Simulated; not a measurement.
**TiGe (model cell, started as zinc blende): the cell at rest**

Aim: bring TiGe (model cell, started as zinc blende) to small forces and stress, as phonons need.

Method: DFT PBE, scalar-relativistic, plane waves, PAW.

This is a report of a sequence of runs, with most program output left out.

The structure was built from a prototype and need not be the compound's stable phase.

## Step 1: Starting point

Symmetry: F-43m, No. 216, cubic system. Conventional cell: a = 5.655 Å, b = 5.655 Å, c = 5.655 Å, α = 90.00°, β = 90.00°, γ = 90.00°. Nearest to Ti lie 4 Ge at 2.45 Å. Nearest to Ge lie 4 Ti at 2.45 Å. Farther neighbours are not listed.

## Step 2: Probe on a coarse mesh

A quick single point on a coarse mesh tells whether the cell has a gap and how far it is from rest, which sets the k mesh and smearing that follow.

File input.yaml:

```yaml
crystal:
  lattice:
    - [0.0, 2.82752, 2.82752]
    - [2.82752, 0.0, 2.82752]
    - [2.82752, 2.82752, 0.0]
  atoms:
    - { symbol: Ti, position: [0.0, 0.0, 0.0] }
    - { symbol: Ge, position: [0.25, 0.25, 0.25] }
kpoints:
  mp_grid: { grid: [6, 6, 6] }
hamiltonian:
  xc: pbe
scf:
  occupations: { method: gaussian, width: 0.1 }
output:
  forces: true
  stress: true
  eigenvalues: true
```

Run with:

```console
dft run input.yaml --threads 4 --pin off --max-ram 7168MiB --backend cpu --events-out ev --progress --plain --runs-dir out
```

Elapsed: 0.83 s, on 4 threads of Arm Neoverse N1, shared host; peak memory 0.31 GiB.

Numbers from this step:

```yaml
pressure: 7.170 GPa
volume_per_atom: 22.61 Å³
gap_on_the_k_mesh: 0.09968 eV
direct_gap_on_mesh: 0.09968 eV
```

The coarse mesh shows a gap of 0.10 eV and a pressure of 7.2 GPa.

## Step 3: Relaxation

Harmonic phonons are second derivatives at a point where the forces vanish, and they are wanted at zero stress, so atoms and cell are relaxed first.

input.yaml, the sections that differ from step 2:

```yaml
kpoints:
  mp_grid: { grid: [10, 10, 10] }
scf:
  occupations: { method: gaussian, width: 0.01 }
output:
  forces: true
  stress: true
  eigenvalues: true
  write_density: true
  write_potential: true
  elf: true
  volumetric_format: npy
relax:
  adjacent_minimum: "off"
  f_tol: 0.005
  max_steps: 80
  cell: { stress_tol: 0.05 }
# crystal, hamiltonian: as in step 2
```

Elapsed: 11 s, on 4 threads; peak memory 0.41 GiB.

The steps of the relaxation:

```csv
step,energy less that of the first step (eV),largest force component (eV/Å),pressure (GPa),volume (Å³)
1,0.0000,0.0000,7.29,45.21
2,-0.0967,0.0000,0.92,49.20
3,-0.0987,0.0000,0.11,49.84
4,-0.0987,0.0000,0.00,49.92
5*,-0.0995,0.0000,0.03,49.92
```

Relaxation steps marked * repeat the geometry before them on a plane-wave basis chosen anew for their cell, so energy and pressure can jump there.

Forces are held to the 24 operations that the run works with; a distortion that breaks them can't arise in this run.

```csv
"conventional cell, symmetrised",before,after,change
a (Å),5.655,5.845,+3.4 %
b (Å),5.655,5.845,+3.4 %
c (Å),5.655,5.845,+3.4 %
volume (Å³/atom),22.61,24.96,+10.4 %
```

Final coordinates:

```xyz
2
Lattice="0.0000 2.9225 2.9225 2.9225 0.0000 2.9225 2.9225 2.9225 0.0000" Properties=species:S:1:pos:R:3 pbc="T T T"
Ti    0.0000    0.0000    0.0000
Ge    1.4613    1.4613    1.4613
```

This step gave:

- pressure: 0.03131 GPa
- gap on the k-mesh: 0.2451 eV
- volume per atom: 24.96 Å³
- direct gap on mesh: 0.2451 eV

Electrostatic potential energy in the ac plane of a cell with a along [110], b along [-110] and c along [001] of the cube at fractional y = 0.000, with atoms of Ti and Ge within 0.2 Å of it. With pseudopotentials it is smooth inside the atoms' cores, unlike the true potential.

Ten even steps from '0' (-32 eV) to '9' (12 eV), each cell a mean:
```
00478888740002688888620
13676556763125775457742
67863113687667752125776
88851001588888730003788
99862002689999730014899
99974224899999863236899
99998778999999987678999
99999999999999999999999
99999999999999999999999
99999999999999999999999
99999999999999999999999
99999999999999999999999
78899999988788999999988
45789999875446899999864
02589999851013789998730
00479999730001689998610
```
Columns run along a (8.3 Å; values clipped at the 3rd and 97th percentile), rows up along c (5.8 Å), edges of the conventional cell, whose origin can differ from the input's. Atoms in or near the plane, at fractional coordinates: Ti at (0.50, 0.00), Ti at (0.00, 0.00), Ge at (0.75, 0.75), Ge at (0.25, 0.75).

Valence density in the ac plane of a cell with a along [110], b along [-110] and c along [001] of the cube at fractional y = 0.000, with atoms of Ti and Ge within 0.2 Å of it. It is the smooth field of the valence electrons, not physical close to the nuclei.

Values in e/Å³, 9 rows by 16 columns, each cell a mean:
```
 6  2  0  0  0  0  1  5  6  2  0  0  0  0  1  5
 0  0  1  6 11  1  0  0  0  0  1  6 11  1  0  0
 0  0  1 11 19  2  0  0  0  0  1 11 19  2  0  0
 0  0  0  1  1  0  0  0  0  0  0  1  1  0  0  0
 0  0  0  0  0  0  0  0  0  0  0  0  0  0  0  0
 0  0  0  0  0  0  0  0  0  0  0  0  0  0  0  0
 0  0  0  0  0  0  0  0  0  0  0  0  0  0  0  0
 1  0  0  0  0  0  0  1  1  0  0  0  0  0  0  1
 8  2  0  0  0  0  1  6  8  2  0  0  0  0  1  6
```
Columns run along a (8.3 Å), rows up along c (5.8 Å), edges of the conventional cell, whose origin can differ from the input's. Atoms in or near the plane, at fractional coordinates: Ti at (0.50, 0.00), Ti at (0.00, 0.00), Ge at (0.75, 0.75), Ge at (0.25, 0.75).

ELF in the ac plane of a cell with a along [110], b along [-110] and c along [001] of the cube at fractional y = 0.000, with atoms of Ti and Ge within 0.2 Å of it. It is the smooth field of the valence electrons, not physical close to the nuclei.

Ten even steps from '0' (0.02) to '9' (0.65), each cell a mean:
```
58559999558467479997476
76588668856775687678657
13785225872125873137842
14972003794127850015872
15863003685138851015873
14775445774126864356862
02588778852013788788731
00368998620001479997410
00135775210000246764100
00112322110001112321110
11111111111111111111111
11111001111111110001111
00000000000000000000000
43101110013442001110024
79402442049797113431178
28625885268258237973395
```
Columns run along a (8.3 Å), rows up along c (5.8 Å), edges of the conventional cell, whose origin can differ from the input's. Atoms in or near the plane, at fractional coordinates: Ti at (0.50, 0.00), Ti at (0.00, 0.00), Ge at (0.75, 0.75), Ge at (0.25, 0.75).

In this step the volume went from 22.61 to 24.96 Å³/atom.

## Step 4: Relaxation

The relaxation is repeated from its end on the same settings, as a check that it has come to rest.

input.yaml: that of step 3 with these lines changed.

```diff
@@ -2,5 +2,5 @@
   lattice:
-    - [0.0, 2.82752, 2.82752]
-    - [2.82752, 0.0, 2.82752]
-    - [2.82752, 2.82752, 0.0]
+    - [0.0, 2.9225232746, 2.9225232746]
+    - [2.9225232746, 0.0, 2.9225232746]
+    - [2.9225232746, 2.9225232746, 0.0]
   atoms:
```

Elapsed: 4.7 s, on 4 threads; peak memory 0.4 GiB; 16 s of CPU time.

Little changed from the start: no atom moved by 0.005 Å and no cell edge by 0.1 %.

ELF in the ac plane of a cell with a along [110], b along [-110] and c along [001] of the cube at fractional y = 0.000, with atoms of Ti and Ge within 0.2 Å of it. It is the smooth field of the valence electrons, not physical close to the nuclei.

Ten even steps from '0' (0.02) to '9' (0.65), each cell a mean:
```
58559999558467479997476
76588668856775687678657
13785225872125873137842
14972003794127850015872
15863003685138851015873
14775445774126864356862
02588778852013788788731
00368998620001479997410
00135775210000246764100
00112322110001112321110
11111111111111111111111
11111001111111110001111
00000000000000000000000
43101110013442001110024
79402442049797113431178
28625885268258237973395
```
Columns run along a (8.3 Å), rows up along c (5.8 Å), edges of the conventional cell, whose origin can differ from the input's. Atoms in or near the plane, at fractional coordinates: Ti at (0.50, 0.00), Ti at (0.00, 0.00), Ge at (0.75, 0.75), Ge at (0.25, 0.75).

Electrostatic potential energy in the ac plane of a cell with a along [110], b along [-110] and c along [001] of the cube at fractional y = 0.000, with atoms of Ti and Ge within 0.2 Å of it. With pseudopotentials it is smooth inside the atoms' cores, unlike the true potential.

Values in eV, 9 rows by 16 columns, each cell a mean:
```
-29 -14   3   2   1   4  -7 -26 -29 -14   3   2   1   4  -7 -26
 -2   3  -5 -24 -26 -12   3   0  -2   3  -5 -24 -26 -12   3   0
 10   8  -6 -27 -29 -15   6  10  10   8  -6 -27 -29 -15   6  10
 12  11   6  -4  -6   3  10  12  12  11   6  -4  -6   3  10  12
 12  12  11  10  10  11  12  12  12  12  11  10  10  11  12  12
 12  12  12  11  11  11  12  12  12  12  12  11  11  11  12  12
  9  10  11  11  11  11  10   9   9  10  11  11  11  11  10   9
 -9   1   8  11  11   9   4  -7  -9   1   8  11  11   9   4  -7
-31 -18   4  10  10   7  -9 -29 -31 -18   4  10  10   7  -9 -29
```
Columns run along a (8.3 Å; values clipped at the 3rd and 97th percentile), rows up along c (5.8 Å), edges of the conventional cell, whose origin can differ from the input's. Atoms in or near the plane, at fractional coordinates: Ti at (0.50, 0.00), Ti at (0.00, 0.00), Ge at (0.75, 0.75), Ge at (0.25, 0.75).

Valence density in the ac plane of a cell with a along [110], b along [-110] and c along [001] of the cube at fractional y = 0.000, with atoms of Ti and Ge within 0.2 Å of it. It is the smooth field of the valence electrons, not physical close to the nuclei.

Ten steps, logarithmic in the rise over the least value, from '0' (0 e/Å³) to '9' (40 e/Å³), each cell a mean:
```
65211111125664111111146
43111221113442111211124
11113653111111124642111
00115995110000137973100
00014884100000126862100
00012332100000013431000
00001111000000001110000
00000000000000000000000
00000000000000000000000
00000000000000000000000
00000000000000000000000
00000000000000000000000
00000000000000000000000
21000000001221000000012
54100000014553000000035
65200000035664100000146
```
Columns run along a (8.3 Å), rows up along c (5.8 Å), edges of the conventional cell, whose origin can differ from the input's. Atoms in or near the plane, at fractional coordinates: Ti at (0.50, 0.00), Ti at (0.00, 0.00), Ge at (0.75, 0.75), Ge at (0.25, 0.75).

In this step the volume went from 24.96 to 24.96 Å³/atom.

## Step 5: Tight relaxation

Phonons need a cell at rest on their own settings, so the relaxation is repeated with tight tolerances on forces and stress on the k mesh and occupations of the first response run.

input.yaml, the sections that differ from step 4:

```yaml
kpoints:
  mp_grid: { grid: [12, 12, 12] }
output:
  forces: true
  stress: true
  eigenvalues: true
relax:
  adjacent_minimum: "off"
  f_tol: 0.001
  max_steps: 60
  cell: { stress_tol: 0.01 }
# crystal, hamiltonian, scf: as in step 4
```

Elapsed: 9.5 s, on 4 threads; peak memory 0.43 GiB; 34 s of CPU time.

Little changed from the start: no atom moved by 0.005 Å and no cell edge by 0.1 %.

This step gave:

- pressure: 2.75e-4 GPa
- gap on the k-mesh: 0.2457 eV
- volume per atom: 24.98 Å³
- direct gap on mesh: 0.2457 eV

The forces vanish by symmetry and the pressure is 0.000 GPa, within the tolerances set. The cell now holds 24.98 Å³/atom.

## Step 6: What came out

```yaml
space_group_after_relaxation_within_0p01_a: F-43m
lattice_constant_a: 5.846 Å
lattice_constant_b: 5.846 Å
lattice_constant_c: 5.846 Å
volume_per_atom: 25.0 Å³
gap_on_the_k_mesh: 0.246 eV
```

What this shows: The forces vanish by symmetry and the pressure is 0.000 GPa, within the tolerances set. The cell now holds 24.98 Å³/atom. The relaxation keeps the symmetry of its start, so it says nothing on stability against lower symmetry. The starting cell was built on a prototype and not taken from a measurement, so the phase need not exist.

[Logs are printed without paths, hosts, clocks, repeated set-up lines and the standing remarks that a program may print on its own settings, such as how far it seeks lower states.]

[Hosts, paths, dates, database ids (printed as entryN), source tags and the programs' standing remarks are cut or masked in the printed files.]
